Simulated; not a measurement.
**Simulated STM of H-SnSn-H chair, 2 layers, AA**

What would an STM show on H-SnSn-H chair, 2 layers, AA at several biases?

Method: plane-wave DFT, PBE-D4, built-in PAW, in the first sound run; inputs show where later runs differ.

## 1. Set-up

The cell holds 8 atoms: 4 H and 4 Sn. Cell: a = 4.587 Å, b = 4.587 Å, c = 52.953 Å, α = 90.0°, β = 90.0°, γ = 120.0°. Vacuum lies along c.

## 2. Relaxation

The starting cell is a guess, so the in-plane lattice and the atoms are relaxed first, with the slab cut off from its images along the normal.

Contents of input.yaml:

```yaml
crystal:
  lattice:
    - [4.587, 0.0, 0.0]
    - [-2.2935, 3.9724585272, 0.0]
    - [0.0, 0.0, 52.9533333329]
  atoms:
    - { symbol: H, position: [0.6666666667, 0.3333333333, 0.3965756012] }
    - { symbol: Sn, position: [0.6666666667, 0.3333333333, 0.4286793403] }
    - { symbol: Sn, position: [0.3333333333, 0.6666666667, 0.4461790256] }
    - { symbol: H, position: [0.3333333333, 0.6666666667, 0.4782827647] }
    - { symbol: H, position: [0.6666666667, 0.3333333333, 0.5217172353] }
    - { symbol: Sn, position: [0.6666666667, 0.3333333333, 0.5538209744] }
    - { symbol: Sn, position: [0.3333333333, 0.6666666667, 0.5713206597] }
    - { symbol: H, position: [0.3333333333, 0.6666666667, 0.6034243988] }
  periodic: [true, true, false]
kpoints:
  mp_grid: { grid: [7, 7, 1] }
hamiltonian:
  xc: pbe
  dispersion: d4
scf:
  occupations: { method: fermi_dirac, width: 0.05 }
  convergence: { dr2_threshold: 1.0e-09 }
relax:
  f_tol: 0.015
  max_steps: 90
  cell: {}
output:
  write_potential: true
  write_density: true
  volumetric_format: npy
```

Launch:

```
> dft run input.yaml --threads 4 --pin off --max-ram 6144MiB --backend cpu --events-out ev --progress --plain --runs-dir out
```

Numbers of over 12 decimals in the logs are rounded to 6 here.

What it wrote:

```text
Warning: relax.cell: scf.convergence.dr2_threshold = 1e-9 eV is looser than the 1.82214839676e-10 eV advised for a relaxation that steers and ends on the stress (1e-10 eV for each atom of the cell: 8, times the square of relax.cell.stress_2d_tol = 0.05 N/m over 21.0 Å (the atoms' height at the walk's start and 5 Å past either face), 2.386e-2 GPa, over a crystal's default 0.05). What an SCF threshold leaves in a stress goes as its square root, and in the free energy as the threshold itself, and one threshold admits the most on a small cell: [figures from the program's tests cut] Set scf.convergence.dr2_threshold to 1.82214839676e-10 eV or tighter. [rest of the remark cut]
Engine: dft, aarch64-unknown-linux-gnu
Pseudopotentials: kind: paw
Pseudopotential: H, paw, valence charge 1, recommended cutoff 420 eV (normal), H.paw
Pseudopotential: Sn, paw, valence charge 14, recommended cutoff 420 eV (normal), Sn.paw
Functional definition: PBE
  parameter kappa = 0.804
  parameter beta = 0.066725
  exchange = pbe_x(kappa = kappa, mu = beta*pi^2/3)
  correlation = pbe_c(beta = beta)
Crystal: 8 atoms, lattice volume = 964.898 Å³
Basis set: ecut = 420 eV, 18999 PW (Γ), exchange–correlation on 64×64×720 points (8 copies of the dense FFT grid, shifted against one another)
Bands: 38, of which v1, the nominal top of the filled ones, is band 30 counted from 1 (29 counted from 0)
Symmetry: 12 space group operations
Space group: P-3m1 (ITA 164), of the structure as read, at distance tolerance 9.9e-5 Å
k-points: 8 of 49
Non-local potential: H, projectors of the file, l = 0: 2, l = 1: 1
Non-local potential: Sn, projectors of the file, l = 0: 2, l = 1: 2, l = 2: 2, l = 3: 2
PAW form: soft (Blöchl's): semilocal exchange-correlation on the pseudo side does not see the compensation charge
PAW one-centre angular grid: H, 110 points (default); XC on 64 Gauss nodes
PAW one-centre angular grid: Sn, 590 points (default); XC on 64 Gauss nodes
Initial density: superposition of atomic densities (neutral atoms: chi_scale 0, normalization atom), corrected by the library's trained network
Initial wavefunctions: pseudopotential atomic-orbital guess
Functional: x = pbe(κ = 0.804, μ = 0.219515), c = pbe(β = 0.066725)
SCF iter   1: F=—  HF=-24159.457366 eV  |F-HF|=—  |Δ(HF+E_count)|=         —  Δρ=7.52e-4  dr2=1.05e-2  ethr=1.77e-3  ⟨swp⟩=14.9  Hψ=1882  notcnv=0
preconditioner: auto → Resta (q_TF=auto, 1.717 Å⁻¹)  ε∞=1.5  [insulator: Δε(μ)=0.733 eV  Ē_g=7.948 eV  σ=0.050 eV  W_gap=1.00  n_scr=94 (ndim 8)  ℏωp=5.3 eV  f_vac=0.773  D(μ)=0.00/eV (n_scr^D=0)  ε∞_Penn≈1.5  vacuum switching on, ρ_ref=4.6e-3 e/Å³]
SCF iter   2: F=—  HF=-24159.454813 eV  |F-HF|=—  |Δ(HF+E_count)|=   2.55e-3  Δρ=2.98e-4  dr2=2.68e-3  ethr=1.75e-5  ⟨swp⟩=3.5  Hψ=782  notcnv=0  defer=17
SCF iter   3: F=—  HF=-24159.455275 eV  |F-HF|=—  |Δ(HF+E_count)|=   4.62e-4  Δρ=1.71e-4  dr2=1.63e-3  ethr=4.47e-6  ⟨swp⟩=3.4  Hψ=597  notcnv=0  defer=17
SCF iter   4: F=—  HF=-24159.455215 eV  |F-HF|=—  |Δ(HF+E_count)|=   6.02e-5  Δρ=6.92e-5  dr2=6.75e-5  ethr=2.71e-6  ⟨swp⟩=2.4  Hψ=352  notcnv=0  defer=17
SCF iter   5: F=—  HF=-24159.455206 eV  |F-HF|=—  |Δ(HF+E_count)|=   9.51e-6  Δρ=1.88e-5  dr2=5.04e-6  ethr=1.13e-7  ⟨swp⟩=3.8  Hψ=600  notcnv=0  defer=17
SCF iter   6: F=—  HF=-24159.455274 eV  |F-HF|=—  |Δ(HF+E_count)|=   6.80e-5  Δρ=7.51e-6  dr2=5.52e-7  ethr=8.40e-9  ⟨swp⟩=2.9  Hψ=526  notcnv=0  defer=17
SCF iter   7: F=—  HF=-24159.455274 eV  |F-HF|=—  |Δ(HF+E_count)|=   7.99e-7  Δρ=7.18e-7  dr2=4.89e-9  ethr=9.20e-10  ⟨swp⟩=3.2  Hψ=495  notcnv=0  defer=17
SCF iter   8: F=-24159.455274 eV  HF=-24159.455274 eV  |F-HF|=1.94e-9  |Δ(HF+E_count)|=   3.03e-8  Δρ=2.00e-7  dr2=5.37e-10  ethr=1.67e-12  ⟨swp⟩=12.4  Hψ=2320  notcnv=0
SCF 1 converged in 8 iterations: F = -24159.455274 eV  dr2 = 5.37e-10
  greatest PAW one-centre occupation: 0.990 electrons in one spin orbital (limit 2), on the Sn atom at site 5 (counted from 0), in its partial waves of l = 2
relax step   1: F+E_penalty+E_count = -24159.45527434 eV  Δ(F+E_penalty+E_count) = +0.000e0 eV  max|allowed force component| = 5.924e-1 eV/Å  Δτ_max = 0.0000 Å  P = +0.939 N/m  Ω = 964.898 Å³  fix = [c, alpha, beta]  reactions: c +0.000 N/m  (8 SCF iters, accepted)
Crystal: 8 atoms, lattice volume = 990.127 Å³
Basis set: ecut = 420 eV, 19407 PW (Γ), exchange–correlation on 64×64×720 points (8 copies of the dense FFT grid, shifted against one another)
Initial density: handed on by an earlier stage of this run
Initial wavefunctions: those handed on with the density
iter 1 solved again at ethr=2.48e-4 eV; its pass at ethr=3.10e-3 eV (dr2=1.49e-1 eV) is discarded
SCF iter   1: F=—  HF=-24159.457226 eV  |F-HF|=—  |Δ(HF+E_count)|=         —  Δρ=4.69e-3  dr2=1.52e-1  ethr=2.48e-4  ⟨swp⟩=3.4  Hψ=2122  notcnv=0
preconditioner: auto → Resta (q_TF=auto, 1.710 Å⁻¹)  ε∞=1.4  [insulator: Δε(μ)=0.474 eV  Ē_g=7.964 eV  σ=0.050 eV  W_gap=0.98  n_scr=94 (ndim 8)  ℏωp=5.3 eV  f_vac=0.784  D(μ)=0.03/eV (n_scr^D=0)  ε∞_Penn≈1.4  vacuum switching on, ρ_ref=4.6e-3 e/Å³]
SCF iter   2: F=—  HF=-24159.431560 eV  |F-HF|=—  |Δ(HF+E_count)|=   2.57e-2  Δρ=2.29e-3  dr2=3.72e-2  ethr=2.48e-4  ⟨swp⟩=4.4  Hψ=475  notcnv=0
SCF iter   3: F=—  HF=-24159.435305 eV  |F-HF|=—  |Δ(HF+E_count)|=   3.74e-3  Δρ=1.09e-3  dr2=5.67e-2  ethr=6.20e-5  ⟨swp⟩=5.1  Hψ=788  notcnv=0
SCF iter   4: F=—  HF=-24159.425133 eV  |F-HF|=—  |Δ(HF+E_count)|=   1.02e-2  Δρ=1.22e-4  dr2=1.89e-4  ethr=6.20e-5  ⟨swp⟩=4.4  Hψ=583  notcnv=0  defer=2
SCF iter   5: F=—  HF=-24159.425143 eV  |F-HF|=—  |Δ(HF+E_count)|=   1.03e-5  Δρ=4.42e-5  dr2=1.84e-5  ethr=3.15e-7  ⟨swp⟩=3.4  Hψ=671  notcnv=0  defer=2
SCF iter   6: F=—  HF=-24159.425090 eV  |F-HF|=—  |Δ(HF+E_count)|=   5.33e-5  Δρ=9.28e-6  dr2=6.86e-7  ethr=3.07e-8  ⟨swp⟩=3.2  Hψ=587  notcnv=0  defer=2
SCF iter   7: F=—  HF=-24159.425154 eV  |F-HF|=—  |Δ(HF+E_count)|=   6.46e-5  Δρ=2.41e-6  dr2=4.70e-8  ethr=1.14e-9  ⟨swp⟩=2.2  Hψ=568  notcnv=0  defer=2
SCF iter   8: F=—  HF=-24159.425154 eV  |F-HF|=—  |Δ(HF+E_count)|=   5.80e-8  Δρ=3.93e-7  dr2=2.03e-9  ethr=7.83e-11  ⟨swp⟩=3.1  Hψ=632  notcnv=0  defer=2
SCF iter   9: F=-24159.425154 eV  HF=-24159.425154 eV  |F-HF|=4.37e-11  |Δ(HF+E_count)|=   1.50e-9  Δρ=1.25e-7  dr2=1.36e-10  ethr=1.67e-12  ⟨swp⟩=12.1  Hψ=2153  notcnv=0
SCF 2 converged in 9 iterations: F = -24159.425154 eV  dr2 = 1.36e-10
[...]
relax step   6: F+E_penalty+E_count = -24159.58649662 eV  Δ(F+E_penalty+E_count) = -3.363e-2 eV  max|allowed force component| = 5.217e-2 eV/Å  Δτ_max = 0.1951 Å  P = -0.322 N/m  Ω = 1006.232 Å³  energy of the carried Pulay correction = -3.185e-3 eV  fix = [c, alpha, beta]  reactions: c -0.000 N/m  (9 SCF iters, accepted)
relax step   7: F+E_penalty+E_count = -24159.62470282 eV  Δ(F+E_penalty+E_count) = -3.821e-2 eV  max|allowed force component| = 6.816e-2 eV/Å  Δτ_max = 0.1950 Å  P = -0.380 N/m  Ω = 1008.763 Å³  energy of the carried Pulay correction = -3.376e-3 eV  fix = [c, alpha, beta]  reactions: c -0.000 N/m  (9 SCF iters, accepted)
relax step   8: F+E_penalty+E_count = -24159.65468565 eV  Δ(F+E_penalty+E_count) = -2.998e-2 eV  max|allowed force component| = 6.484e-2 eV/Å  Δτ_max = 0.1950 Å  P = -0.362 N/m  Ω = 1010.840 Å³  energy of the carried Pulay correction = -3.532e-3 eV  fix = [c, alpha, beta]  reactions: c -0.000 N/m  (10 SCF iters, accepted)
relax step   9: F+E_penalty+E_count = -24159.64985321 eV  Δ(F+E_penalty+E_count) = +4.832e-3 eV  max|allowed force component| = 6.387e-2 eV/Å  Δτ_max = 0.1502 Å  P = +0.090 N/m  Ω = 1004.566 Å³  energy of the carried Pulay correction = -3.059e-3 eV  fix = [c, alpha, beta]  (10 SCF iters, rejected (line search))
relax step  10: F+E_penalty+E_count = -24159.65905674 eV  Δ(F+E_penalty+E_count) = -4.371e-3 eV  max|allowed force component| = 1.131e-2 eV/Å  Δτ_max = 0.0383 Å  P = +0.050 N/m  Ω = 1003.481 Å³  energy of the carried Pulay correction = -2.977e-3 eV  fix = [c, alpha, beta]  reactions: c +0.000 N/m  (9 SCF iters, accepted)
relax step  11: F+E_penalty+E_count = -24159.65930595 eV  Δ(F+E_penalty+E_count) = -2.492e-4 eV  max|allowed force component| = 6.236e-3 eV/Å  Δτ_max = 0.0250 Å  P = +0.001 N/m  Ω = 1004.982 Å³  energy of the carried Pulay correction = -3.091e-3 eV  fix = [c, alpha, beta]  reactions: c +0.000 N/m  (9 SCF iters, accepted)
Initial wavefunctions: pseudopotential atomic-orbital guess (no wavefunctions were taken with the density)
iter 1 solved again at ethr=1.05e-7 eV; its pass at ethr=3.10e-3 eV (dr2=6.28e-5 eV) is discarded
SCF iter   1: F=—  HF=-24159.660148 eV  |F-HF|=—  |Δ(HF+E_count)|=         —  Δρ=5.69e-5  dr2=1.93e-6  ethr=1.05e-7  ⟨swp⟩=6.5  Hψ=3237  notcnv=0
preconditioner: auto → LDOS  [insulator: Δε(μ)=0.289 eV  Ē_g=7.911 eV  σ=0.050 eV  W_gap=0.89  n_scr=106 (ndim 8)  ℏωp=5.2 eV  f_vac=0.801  D(μ)=0.12/eV (n_scr^D=2)  ε∞_Penn≈1.4  β→1.0]
SCF iter   2: F=—  HF=-24159.662641 eV  |F-HF|=—  |Δ(HF+E_count)|=   2.49e-3  Δρ=6.33e-6  dr2=5.39e-7  ethr=3.21e-9  ⟨swp⟩=3.5  Hψ=713  notcnv=0
SCF iter   3: F=—  HF=-24159.662634 eV  |F-HF|=—  |Δ(HF+E_count)|=   6.71e-6  Δρ=3.76e-6  dr2=4.35e-7  ethr=8.99e-10  ⟨swp⟩=2.8  Hψ=586  notcnv=0
SCF iter   4: F=—  HF=-24159.662640 eV  |F-HF|=—  |Δ(HF+E_count)|=   5.94e-6  Δρ=1.94e-6  dr2=9.69e-8  ethr=7.25e-10  ⟨swp⟩=3.2  Hψ=609  notcnv=0
SCF iter   5: F=—  HF=-24159.662641 eV  |F-HF|=—  |Δ(HF+E_count)|=   4.26e-7  Δρ=5.98e-7  dr2=7.05e-9  ethr=1.62e-10  ⟨swp⟩=3.0  Hψ=585  notcnv=0
SCF iter   6: F=-24159.662641 eV  HF=-24159.662641 eV  |F-HF|=1.42e-8  |Δ(HF+E_count)|=   1.45e-7  Δρ=1.64e-7  dr2=5.94e-10  ethr=1.67e-12  ⟨swp⟩=15.6  Hψ=2642  notcnv=0
SCF 12 converged in 6 iterations: F = -24159.662641 eV  dr2 = 5.94e-10
relax step  12: F+E_penalty+E_count = -24159.66264081 eV  Δ(F+E_penalty+E_count) = -3.335e-3 eV  max|allowed force component| = 6.733e-3 eV/Å  Δτ_max = 0.0000 Å  P = +0.011 N/m  Ω = 1004.982 Å³  fix = [c, alpha, beta]  reactions: c +0.000 N/m  stress off target by 1.12e-2 N/m on what of the cell is left free  SCF on the basis re-selected at this cell (its energy is not comparable with the rows above)  (6 SCF iters)
basis re-selected at this cell: Δ(F+E_penalty+E_count) = -3.335e-3 eV, ΔP = +0.011 N/m vs the last step (what re-selecting the basis moved, of the pressure what is left beyond the Pulay correction that the steps carried, after the strain that the cell walked since its last selection, with what the two solves' SCF thresholds leave and, on support functions, any second-order correction that the steps lacked; it is no m [...]
WARN: The output density's exchange-correlation potential varies sharply where the density is thin. Do not read a vacuum level from v_tot or v_xc, or from such a field of the output density. On a cell that repeats whose density bears no net charge and no dipole along the vacuum's axis use v_es (v_loc + v_h of the components); under efield.dipole_correction with no amplitude use v_es + v_field, which holds any externa [...]
SCF converged after 6 iterations
Free energy (F): -24159.662641 eV
Harris-Foulkes:  -24159.662641 eV  (|F-HF|=1.42e-8)
Internal energy: -24159.661374 eV  (E = F + TS)
E sigma→0 (E₀):  -24159.662008 eV
Entropy (-TS):   -0.001267 eV (-0.158 meV/atom)
Fermi energy:    -4.776222 eV
--- Per-component energies (eV) ---
  E_band       = -1216.495166
  E_kinetic    = 799.953283
  E_local      = -182658.077405  (includes V_loc(G=0)·N_el)
  E_nonlocal   = -121.073804
  E_hartree    = 91313.740686
  E_xc         = -1560.374408
  E_vxc        = -423.838230  (∫ρ·V_xc dr)
  E_paw        = -16557.914052  (= ΣΔE_a)
  E_vpaw       = -1440.936431  (= ΣTr[D̂ρ^β])
  E_aug_tail   = -0.004543  (compensation charges beyond the density's cutoff)
  E_ewald      = 84625.111849
  E_disp       = -1.022980  (pairwise vdW)
  E_smearing   = -0.001267  (= −TS)
  E_closure    = -0.000000  (closes the sum)
  Σ components = -24159.662641   (vs F -24159.662641, Δ=0.00e0)
--- Forces (eV/Å), atoms counted from 1 ---
  atom   1  H      0.00000000     0.00000000     0.00317207
  atom   2  Sn     0.00000000     0.00000000    -0.00219211
  atom   3  Sn    -0.00000000    -0.00000000     0.00171118
  atom   4  H      0.00000000    -0.00000000    -0.00673288
  atom   5  H     -0.00000000     0.00000000     0.00673288
  atom   6  Sn     0.00000000     0.00000000    -0.00171118
  atom   7  Sn    -0.00000000    -0.00000000     0.00219211
  atom   8  H      0.00000000    -0.00000000    -0.00317207
  max |Σ_I F_I| component: 5.42e-20 eV/Å
--- 2D stress c σ (N/m, compression-positive) ---
        0.011222       0.000000       0.000000
        0.000000       0.011222      -0.000000
        0.000000      -0.000000       0.000000
  P = ½ c Tr σ = 0.0112 N/m
--- Band table (eV; the first three rows and the last of 8) ---
  k-point 0: bands = [... 26 lower, -5.0748, -5.0748, -4.9409, -4.9409, -4.6521, -4.0395, -1.9582, -1.6072, ... 4 higher]
  k-point 1: bands = [... 26 lower, -6.4663, -6.0278, -5.3981, -5.2580, -3.3147, -3.1609, -1.9565, -1.6051, ... 4 higher]
  k-point 2: bands = [... 26 lower, -7.1201, -6.8326, -5.9297, -5.7836, -3.3180, -3.0849, -1.8618, -1.0487, ... 4 higher]
  k-point 7: bands = [... 26 lower, -7.4797, -7.2379, -7.1839, -7.0819, -1.6686, -1.5278, -1.4990, -0.7898, ... 4 higher]
  the weakly bound empty levels are not read free of the cell's end (no_gap_told)
--- Relaxed structure (11 steps of the walk, 9 accepted, 1 SCFs on fresh bases) ---
  F+E_penalty+E_count = -24159.66264081 eV   max|allowed force component| = 6.733e-3 eV/Å   (the final SCF, on the basis selected at the relaxed cell)
  cell:  # Å, volume = 1004.9823 Å³
    - [4.681308, 0, 0]
    - [-2.340654, 4.054132, 0]
    - [0, 0, 52.9533333329]
  atoms:
    - { symbol: H, position: [0.666667, 0.333333, 0.414363] }
    - { symbol: Sn, position: [0.666667, 0.333333, 0.447188] }
    - { symbol: Sn, position: [0.333333, 0.666667, 0.462701] }
    - { symbol: H, position: [0.333333, 0.666667, 0.495481] }
    - { symbol: H, position: [0.666667, 0.333333, 0.504519] }
    - { symbol: Sn, position: [0.666667, 0.333333, 0.537299] }
    - { symbol: Sn, position: [0.333333, 0.666667, 0.552812] }
    - { symbol: H, position: [0.333333, 0.666667, 0.585637] }
```

Run time: 95 s. Hardware: 4 threads of Arm Neoverse V1, shared host; peak memory 1.5 GiB; 5.8 min of CPU time.

Relaxation path:

| step | energy less that of the first step (eV) | largest force component (eV/Å) | volume (Å³) |
| --- | --- | --- | --- |
| 1 | 0.0000 | 0.5924 | 964.90 |
| 2 | 0.0301 | 0.6784 | 990.13 |
| 3 | -0.0594 | 0.0856 | 983.94 |
| 4 | -0.0752 | 0.0804 | 993.44 |
| 5 | -0.0976 | 0.0248 | 1000.84 |
| 6 | -0.1312 | 0.0522 | 1006.23 |
| 7 | -0.1694 | 0.0682 | 1008.76 |
| 8 | -0.1994 | 0.0648 | 1010.84 |
| 9 | -0.1946 | 0.0639 | 1004.57 |
| 10 | -0.2038 | 0.0113 | 1003.48 |
| 11 | -0.2040 | 0.0062 | 1004.98 |
| 12* | -0.2074 | 0.0067 | 1004.98 |

Relaxation steps marked * repeat the geometry before them on a plane-wave basis chosen anew for their cell, so energy and pressure can jump there. Relaxation steps 2, 9 were tried and not accepted.

The run keeps the 12 symmetry operations that it works with, so distortions that break them were not tested.

| cell as run | before | after | change |
| --- | --- | --- | --- |
| a (Å) | 4.587 | 4.681 | +2.1 % |
| b (Å) | 4.587 | 4.681 | +2.1 % |

The atoms that moved most (Å, along periodic axes as changes of fractional coordinates times the final cell, across vacuum about the mean position):

| atom | dx | dy | dz | length |
| --- | --- | --- | --- | --- |
| Sn7 | 0.000 | 0.000 | -0.980 | 0.980 |
| Sn2 | 0.000 | 0.000 | 0.980 | 0.980 |
| H1 | 0.000 | 0.000 | 0.942 | 0.942 |
| H8 | 0.000 | 0.000 | -0.942 | 0.942 |
| H5 | 0.000 | 0.000 | -0.911 | 0.911 |
| H4 | 0.000 | 0.000 | 0.911 | 0.911 |
| Sn6 | 0.000 | 0.000 | -0.875 | 0.875 |
| Sn3 | 0.000 | 0.000 | 0.875 | 0.875 |

Numbers from this step:

- energy at zero smearing: -24159.6620 eV

The lattice constant a goes from 4.587 to 4.681 Å.

[end of part 1 of 3]

[Logs are printed without paths, hosts, clocks, repeated set-up lines and the standing remarks that a program may print on its own settings, such as how far it seeks lower states.]

[Hosts, paths, dates, database ids (printed as entryN), source tags and the programs' standing remarks are cut or masked in the printed files.]
